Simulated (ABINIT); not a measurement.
# PbO (Pm-3m): phonons by linear response

Wanted: phonon bands, density of states and zone-centre response of PbO (Pm-3m).

Main program and level: ABINIT 10.8.3; DFT LDA, scalar-relativistic, plane waves, PseudoDojo norm-conserving pseudopotentials.

The structure was built from a prototype and need not be the compound's stable phase.

## Step 1: Starting point

It takes space group Pm-3m (No. 221, cubic). The conventional cell has a = 3.110 Å, b = 3.110 Å, c = 3.110 Å, α = 90.00°, β = 90.00°, γ = 90.00°. Nearest to Pb lie 8 O at 2.69 Å. Nearest to O lie 8 Pb at 2.69 Å. Farther neighbours and most contacts between anions are not listed.

## Step 2: A probe with smearing

A first run with smearing and empty bands tells whether the crystal has a gap, which decides between fixed occupations and smearing later on.

Input file probe.abi:

```
# ground state
tolvrs 1.0d-08
prtden 1
prtwf 1
prtpot 1

# basis, mesh and filling
ecut 36.0
ngkpt 6 6 6
nshiftk 1
shiftk 0.0 0.0 0.0
istwfk *1
occopt 7
tsmear 0.005
nband 17
nstep 100
diemac 9.0
prtebands 0
prtgsr 0
useylm 1

# cell and atoms
acell 5.877615165 5.877615165 5.877615165
rprim 
    1.0 0.0 0.0
    0.0 1.0 0.0
    0.0 0.0 1.0
ntypat 2
znucl 82 8
natom 2
typat 1 2
xred 
    0.0 0.0 0.0
    0.5 0.5 0.5
pp_dirpath "./pseudo"
pseudos "Pb.upf, O.upf"
```

Launch:

```console
> OMP_NUM_THREADS=1 mpirun -n 2 abinit probe.abi > probe.log
```

Numbers of over 12 decimals in the logs are rounded to 6 here.

probe.abo, the main output file:

```text
[banners, grids, parts of the stress and lines that vanish by symmetry left out]
- input  file    -> probe.abi
- output file    -> probe.abo
- root for input  files -> probei
[...]
Symmetries : space group Pm -3 m (#221); Bravais cP (primitive cubic)
[...]
mpw =        2176          nfft =       32768          nkpt =          20
[...]
== DATASET  1 ==================================================================
[...]
cutoff_energies: {ecut:  36.0, pawecutdg:  -1.0, }
[...]
ETOT  1  -86.509790967713    -8.651E+01 1.104E-01 6.331E+02
 ETOT  2  -85.929955064330     5.798E-01 1.695E-02 2.222E+03
 ETOT  3  -86.722458930735    -7.925E-01 1.565E-02 4.144E+01
 ETOT  4  -86.734676930535    -1.222E-02 1.501E-03 2.227E+00
 ETOT  5  -86.735335718052    -6.588E-04 9.184E-04 3.171E-01
[...]
ETOT  9  -86.735440110136    -3.953E-09 3.164E-04 1.157E-07
 ETOT 10  -86.735440110162    -2.636E-11 1.818E-04 1.318E-10
 At SCF step   10       vres2   =  1.32E-10 < tolvrs=  1.00E-08 =>converged.
[...]
sigma(1 1)= -3.93664629E-05  sigma(3 2)=  0.00000000E+00
  sigma(2 2)= -3.93664629E-05  sigma(3 1)=  0.00000000E+00
  sigma(3 3)= -3.93664629E-05  sigma(2 1)=  0.00000000E+00
[...]
convergence: {deltae: -2.636E-11, res2:  1.318E-10, residm:  1.818E-04, diffor: null, }
etotal    :  -8.67354401E+01
[...]
sigma(1 1)= -3.93664629E-05  sigma(3 2)=  0.00000000E+00
  sigma(2 2)= -3.93664629E-05  sigma(3 1)=  0.00000000E+00
  sigma(3 3)= -3.93664629E-05  sigma(2 1)=  0.00000000E+00
[...]
- sigma(1 1)= -1.15820132E+00  sigma(3 2)=  0.00000000E+00
- sigma(2 2)= -1.15820132E+00  sigma(3 1)=  0.00000000E+00
- sigma(3 3)= -1.15820132E+00  sigma(2 1)=  0.00000000E+00
[...]
fcart     -0.0000000000E+00 -0.0000000000E+00 -0.0000000000E+00
           strten     -3.9366462887E-05 -3.9366462887E-05 -3.9366462887E-05
================================================================================

[key lines of the parts left out:]
pressure_GPa:   1.1582E+00
```

It took 22 s on 2 MPI ranks of AMD EPYC (Zen 3), shared host; 43 s of CPU time.

Numbers from this step:

| Quantity | Value |
| --- | --- |
| volume per atom | 15.04 Å³ |
| pressure | 1.158 GPa |
| gap on the k-mesh | 0.7521 eV |

A gap of 0.75 eV opens on this mesh, so the crystal is taken as an insulator; the printed pressure holds the stress of the finite basis too.

## Step 3: Rough relaxation

The typed start is rough, so a first relaxation with smearing and loose thresholds takes it towards rest cheaply.

Input file prerelax.abi:

```
# relaxation
ionmov 2
optcell 2
dilatmx 1.15
chkdilatmx 0
ntime 40
tolmxf 3.0d-04
tolvrs 1.0d-10
prtwf 0
prtden 0
chksymtnons 0

# basis, mesh and filling
ecut 36.0
ecutsm 3.0
ngkpt 6 6 6
nshiftk 1
shiftk 0.0 0.0 0.0
istwfk *1
occopt 7
tsmear 0.005
nband 17
nstep 100
diemac 9.0
prtebands 0
prtgsr 0
useylm 1

# cell and atoms
acell 5.877615165 5.877615165 5.877615165
rprim 
    1.0 0.0 0.0
    0.0 1.0 0.0
    0.0 0.0 1.0
ntypat 2
znucl 82 8
natom 2
typat 1 2
xred 
    0.0 0.0 0.0
    0.5 0.5 0.5
pp_dirpath "./pseudo"
pseudos "Pb.upf, O.upf"
```

Launch:

```console
> OMP_NUM_THREADS=1 mpirun -n 2 abinit prerelax.abi > prerelax.log
```

prerelax.abo, the main output file:

```text
[banners, grids, parts of the stress and lines that vanish by symmetry left out]
- input  file    -> prerelax.abi
- output file    -> prerelax.abo
- root for input  files -> prerelaxi
[...]
Symmetries : space group Pm -3 m (#221); Bravais cP (primitive cubic)
[...]
mpw =        3218          nfft =       64000          nkpt =          20
[...]
== DATASET  1 ==================================================================
[...]
cutoff_energies: {ecut:  36.0, pawecutdg:  -1.0, }
[...]
ETOT  1  -86.502113212225    -8.650E+01 8.577E-02 1.263E+03
 ETOT  2  -85.905096930460     5.970E-01 1.037E-02 4.484E+03
 ETOT  3  -86.722868341551    -8.178E-01 1.597E-02 7.619E+01
 ETOT  4  -86.734336445576    -1.147E-02 2.451E-03 4.272E+00
 ETOT  5  -86.735039534925    -7.031E-04 7.202E-04 2.906E-01
[...]
At SCF step   11       vres2   =  6.85E-16 < tolvrs=  1.00E-10 =>converged.
[...]
ETOT  8  -86.735172902801    -9.521E-13 2.626E-06 6.663E-14
 At SCF step    8       vres2   =  6.66E-14 < tolvrs=  1.00E-10 =>converged.
[...]
sigma(1 1)= -7.76069738E-07  sigma(3 2)=  0.00000000E+00
  sigma(2 2)= -7.76069738E-07  sigma(3 1)=  0.00000000E+00
  sigma(3 3)= -7.76069738E-07  sigma(2 1)=  0.00000000E+00
[...]
convergence: {deltae: -9.521E-13, res2:  6.663E-14, residm:  2.626E-06, diffor: null, }
etotal    :  -8.67351729E+01
[...]
At Broyd/MD step   3, gradients are converged :
[...]
sigma(1 1)= -7.76069738E-07  sigma(3 2)=  0.00000000E+00
  sigma(2 2)= -7.76069738E-07  sigma(3 1)=  0.00000000E+00
  sigma(3 3)= -7.76069738E-07  sigma(2 1)=  0.00000000E+00
[...]
- sigma(1 1)= -2.28327600E-02  sigma(3 2)=  0.00000000E+00
- sigma(2 2)= -2.28327600E-02  sigma(3 1)=  0.00000000E+00
- sigma(3 3)= -2.28327600E-02  sigma(2 1)=  0.00000000E+00
[...]
fcart     -0.0000000000E+00 -0.0000000000E+00 -0.0000000000E+00
           strten     -7.7606973783E-07 -7.7606973786E-07 -7.7606973786E-07
================================================================================

[key lines of the parts left out:]
pressure_GPa:   2.2833E-02
Total energy (etotal) [Ha]= -8.67351729028015E+01
```

The job ended after 1.8 min (2 MPI ranks; 3.5 min of CPU time).

The steps of the relaxation:

```tsv
step	energy less that of the first step (eV)	largest force (eV/Å)	volume (Å³)
1	0.0000	0.0000	30.09
2	-0.0015	0.0000	30.25
3	-0.0024	0.0000	30.51
```

```tsv
conventional cell, symmetrised	before	after	change
a (Å)	3.110	3.125	+0.5 %
b (Å)	3.110	3.125	+0.5 %
c (Å)	3.110	3.125	+0.5 %
volume (Å³/atom)	15.04	15.26	+1.4 %
```

Final coordinates:

```xyz
2
Lattice="3.1249 0.0000 0.0000 0.0000 3.1249 0.0000 0.0000 0.0000 3.1249" Properties=species:S:1:pos:R:3 pbc="T T T"
Pb    0.0000    0.0000    0.0000
O     1.5624    1.5624    1.5624
```

Read from the output:

* volume per atom: 15.26 Å³
* pressure: 0.02283 GPa
* gap on the k-mesh: 0.7287 eV

The volume changes by +1.4 % in this run and stands +1.4 % from the first cell.

## Step 4: Relaxing the cell and atoms

The harmonic expansion needs vanishing forces, and a free crystal bears no stress, so cell and atoms are brought to rest. Stress is more sensitive to the basis than forces are: the last 3 Ha under the cutoff are smoothed with ecutsm, and the cutoff is raised above that of the later runs.

Input file relax.abi:

```
# relaxation
ionmov 2
optcell 2
dilatmx 1.08
ntime 40
tolmxf 1.0d-05
tolvrs 1.0d-14
prtwf 0
prtden 0
chksymtnons 0

# basis, mesh and filling
ecut 44.0
ecutsm 3.0
ngkpt 6 6 6
nshiftk 1
shiftk 0.0 0.0 0.0
istwfk *1
occopt 1
nband 10
nstep 100
diemac 9.0
prtebands 0
prtgsr 0
useylm 1

# cell and atoms
acell 5.905173863 5.905173863 5.905173863
rprim 
    1.0 0.0 0.0
    0.0 1.0 0.0
    0.0 0.0 1.0
ntypat 2
znucl 82 8
natom 2
typat 1 2
xred 
    0.0 0.0 0.0
    0.5 0.5 0.5
pp_dirpath "./pseudo"
pseudos "Pb.upf, O.upf"
```

Launch:

```console
> OMP_NUM_THREADS=1 mpirun -n 2 abinit relax.abi > relax.log
```

relax.abo, the main output file:

```text
[banners, grids, parts of the stress and lines that vanish by symmetry left out]
- input  file    -> relax.abi
- output file    -> relax.abo
- root for input  files -> relaxi
[...]
Symmetries : space group Pm -3 m (#221); Bravais cP (primitive cubic)
[...]
mpw =        3695          nfft =       64000          nkpt =          20
[...]
== DATASET  1 ==================================================================
[...]
cutoff_energies: {ecut:  44.0, pawecutdg:  -1.0, }
[...]
ETOT  1  -86.161045520901    -8.616E+01 3.116E-01 1.134E+02
 ETOT  2  -86.711496151199    -5.505E-01 4.826E-02 1.418E+02
 ETOT  3  -86.609234346908     1.023E-01 4.030E-02 8.454E+02
 ETOT  4  -86.712190761476    -1.030E-01 1.692E-03 1.313E+02
 ETOT  5  -86.732552942022    -2.036E-02 9.856E-04 1.475E+01
[...]
At SCF step   33       vres2   =  7.08E-15 < tolvrs=  1.00E-14 =>converged.
[...]
sigma(1 1)= -1.49834757E-06  sigma(3 2)=  0.00000000E+00
  sigma(2 2)= -1.49834757E-06  sigma(3 1)=  0.00000000E+00
  sigma(3 3)= -1.49834757E-06  sigma(2 1)=  0.00000000E+00
[...]
convergence: {deltae: -5.258E-13, res2:  7.084E-15, residm:  1.622E-12, diffor: null, }
etotal    :  -8.67358937E+01
[...]
ETOT  1  -86.735893552288    -8.674E+01 5.557E-10 6.670E-04
[...]
At SCF step   13       vres2   =  1.59E-15 < tolvrs=  1.00E-14 =>converged.
[...]
sigma(1 1)= -9.46294830E-07  sigma(3 2)=  0.00000000E+00
  sigma(2 2)= -9.46294830E-07  sigma(3 1)=  0.00000000E+00
  sigma(3 3)= -9.46294829E-07  sigma(2 1)=  0.00000000E+00
[...]
convergence: {deltae: -4.832E-13, res2:  1.589E-15, residm:  2.499E-17, diffor: null, }
etotal    :  -8.67358937E+01
[...]
ETOT  1  -86.735893302052    -8.674E+01 5.256E-10 1.962E-03
[...]
ETOT 10  -86.735893715952    -6.395E-13 5.851E-15 8.837E-12
 ETOT 11  -86.735893715952     2.842E-14 1.561E-15 3.050E-15
 At SCF step   11       vres2   =  3.05E-15 < tolvrs=  1.00E-14 =>converged.
[...]
sigma(1 1)= -5.21119283E-10  sigma(3 2)=  0.00000000E+00
  sigma(2 2)= -5.21119318E-10  sigma(3 1)=  0.00000000E+00
  sigma(3 3)= -5.21119314E-10  sigma(2 1)=  0.00000000E+00
[...]
convergence: {deltae:  2.842E-14, res2:  3.050E-15, residm:  1.561E-15, diffor: null, }
etotal    :  -8.67358937E+01
[...]
At Broyd/MD step   3, gradients are converged :
[...]
sigma(1 1)= -5.21119283E-10  sigma(3 2)=  0.00000000E+00
  sigma(2 2)= -5.21119318E-10  sigma(3 1)=  0.00000000E+00
  sigma(3 3)= -5.21119314E-10  sigma(2 1)=  0.00000000E+00
[...]
- sigma(1 1)= -1.53318586E-05  sigma(3 2)=  0.00000000E+00
- sigma(2 2)= -1.53318597E-05  sigma(3 1)=  0.00000000E+00
- sigma(3 3)= -1.53318596E-05  sigma(2 1)=  0.00000000E+00
[...]
fcart     -0.0000000000E+00 -0.0000000000E+00 -0.0000000000E+00
           strten     -5.2111928314E-10 -5.2111931784E-10 -5.2111931437E-10
================================================================================

[key lines of the parts left out:]
pressure_GPa:   1.5332E-05
Total energy (etotal) [Ha]= -8.67358937159523E+01
```

Elapsed: 2.2 min, on 2 MPI ranks.

Little changed from the start: no atom moved by 0.005 Å and no cell edge by 0.1 %.

Numbers from this step:

```
pressure : 1.53e-5 GPa
```

The volume changes by +0.0 % in this run and stands +1.5 % from the first cell.

## Step 5: Self-consistent run for the response

The response is built on these wavefunctions, so the potential is converged far more tightly than an energy would need.

Input file gs.abi:

```
# ground state
tolvrs 1.0d-16
prtden 1
prtwf 1
prtpot 1

# basis, mesh and filling
ecut 36.0
ngkpt 8 8 8
nshiftk 1
shiftk 0.0 0.0 0.0
istwfk *1
occopt 1
nband 10
nstep 100
diemac 9.0
prtebands 0
prtgsr 0
useylm 1

# cell and atoms
acell 5.905894471 5.905894471 5.905894471
rprim 
    1.0 0.0 0.0
    0.0 1.0 0.0
    0.0 0.0 1.0
ntypat 2
znucl 82 8
natom 2
typat 1 2
xred 
    0.0 0.0 0.0
    0.5 0.5 0.5
pp_dirpath "./pseudo"
pseudos "Pb.upf, O.upf"
```

Launch:

```console
> OMP_NUM_THREADS=1 mpirun -n 2 abinit gs.abi > gs.log
```

gs.abo, the main output file:

```text
[banners, grids, parts of the stress and lines that vanish by symmetry left out]
- input  file    -> gs.abi
- output file    -> gs.abo
- root for input  files -> gsi
[...]
Symmetries : space group Pm -3 m (#221); Bravais cP (primitive cubic)
[...]
mpw =        2176          nfft =       32768          nkpt =          35
[...]
== DATASET  1 ==================================================================
[...]
cutoff_energies: {ecut:  36.0, pawecutdg:  -1.0, }
[...]
ETOT  1  -86.206108874686    -8.621E+01 4.481E-01 4.414E+01
 ETOT  2  -86.703459304940    -4.974E-01 1.809E-01 9.955E+01
 ETOT  3  -86.154264598072     5.492E-01 1.708E-01 2.088E+03
 ETOT  4  -86.500598467131    -3.463E-01 4.771E-03 7.781E+02
 ETOT  5  -86.734027689582    -2.334E-01 7.861E-03 2.271E-01
[...]
ETOT 49  -86.735442991640     1.364E-12 1.139E-13 2.197E-15
 ETOT 50  -86.735442991639     1.265E-12 5.391E-14 1.992E-17
 At SCF step   50       vres2   =  1.99E-17 < tolvrs=  1.00E-16 =>converged.
[...]
sigma(1 1)=  1.93984011E-05  sigma(3 2)=  0.00000000E+00
  sigma(2 2)=  1.93984011E-05  sigma(3 1)=  0.00000000E+00
  sigma(3 3)=  1.93984011E-05  sigma(2 1)=  0.00000000E+00
[...]
convergence: {deltae:  1.265E-12, res2:  1.992E-17, residm:  5.391E-14, diffor: null, }
etotal    :  -8.67354430E+01
[...]
sigma(1 1)=  1.93984011E-05  sigma(3 2)=  0.00000000E+00
  sigma(2 2)=  1.93984011E-05  sigma(3 1)=  0.00000000E+00
  sigma(3 3)=  1.93984011E-05  sigma(2 1)=  0.00000000E+00
[...]
- sigma(1 1)=  5.70720664E-01  sigma(3 2)=  0.00000000E+00
- sigma(2 2)=  5.70720664E-01  sigma(3 1)=  0.00000000E+00
- sigma(3 3)=  5.70720664E-01  sigma(2 1)=  0.00000000E+00
[...]
fcart     -0.0000000000E+00 -0.0000000000E+00 -0.0000000000E+00
           strten      1.9398401089E-05  1.9398401089E-05  1.9398401089E-05
================================================================================

[key lines of the parts left out:]
pressure_GPa:  -5.7072E-01
```

Run time: 78 s. Hardware: 2 MPI ranks; 2.5 min of CPU time.

Numbers from this step:

* pressure: -0.5707 GPa

The cell stands at -0.57 GPa: the relaxation ran with a smoothed and higher cutoff and on another k mesh.

## Step 6: The gap at rest

Empty bands on the ground state's density check that the gap assumed so far is there in this cell.

Input file gap.abi:

```
# empty bands on the ground state's density
iscf -2
getden_filepath "gso_DEN"
tolwfr 1.0d-12
nbdbuf 2
prtwf 0

# basis, mesh and filling
ecut 36.0
ngkpt 8 8 8
nshiftk 1
shiftk 0.0 0.0 0.0
istwfk *1
occopt 1
nband 14
nstep 100
diemac 9.0
prtebands 0
prtgsr 0
useylm 1

# cell and atoms
acell 5.905894471 5.905894471 5.905894471
rprim 
    1.0 0.0 0.0
    0.0 1.0 0.0
    0.0 0.0 1.0
ntypat 2
znucl 82 8
natom 2
typat 1 2
xred 
    0.0 0.0 0.0
    0.5 0.5 0.5
pp_dirpath "./pseudo"
pseudos "Pb.upf, O.upf"
```

Launch:

```console
> OMP_NUM_THREADS=1 mpirun -n 2 abinit gap.abi > gap.log
```

gap.abo, the main output file:

```text
[banners, grids, parts of the stress and lines that vanish by symmetry left out]
- input  file    -> gap.abi
- output file    -> gap.abo
- root for input  files -> gapi
[...]
Symmetries : space group Pm -3 m (#221); Bravais cP (primitive cubic)
[...]
mpw =        2176          nfft =       32768          nkpt =          35
[...]
== DATASET  1 ==================================================================
[...]
cutoff_energies: {ecut:  36.0, pawecutdg:  -1.0, }
[...]
-outvars: echo values of variables after computation
            acell      5.9058944710E+00  5.9058944710E+00  5.9058944710E+00 Bohr
================================================================================
```

Elapsed: 16 s, on 2 MPI ranks; 31 s of CPU time.

Read from the output:

```
gap on the k-mesh : 0.4324 eV
```

In this cell the gap on the mesh is 0.43 eV, indirect (smallest direct 0.83 eV), so fixed occupations hold.

[end of part 1 of 4]

[Host names and launcher messages were left out of these logs when they were recorded.]

[Logs are printed without paths, hosts, clocks, repeated set-up lines and the standing remarks that a program may print on its own settings, such as how far it seeks lower states.]

[Hosts, paths, dates, database ids (printed as entryN), source tags and the programs' standing remarks are cut or masked in the printed files.]
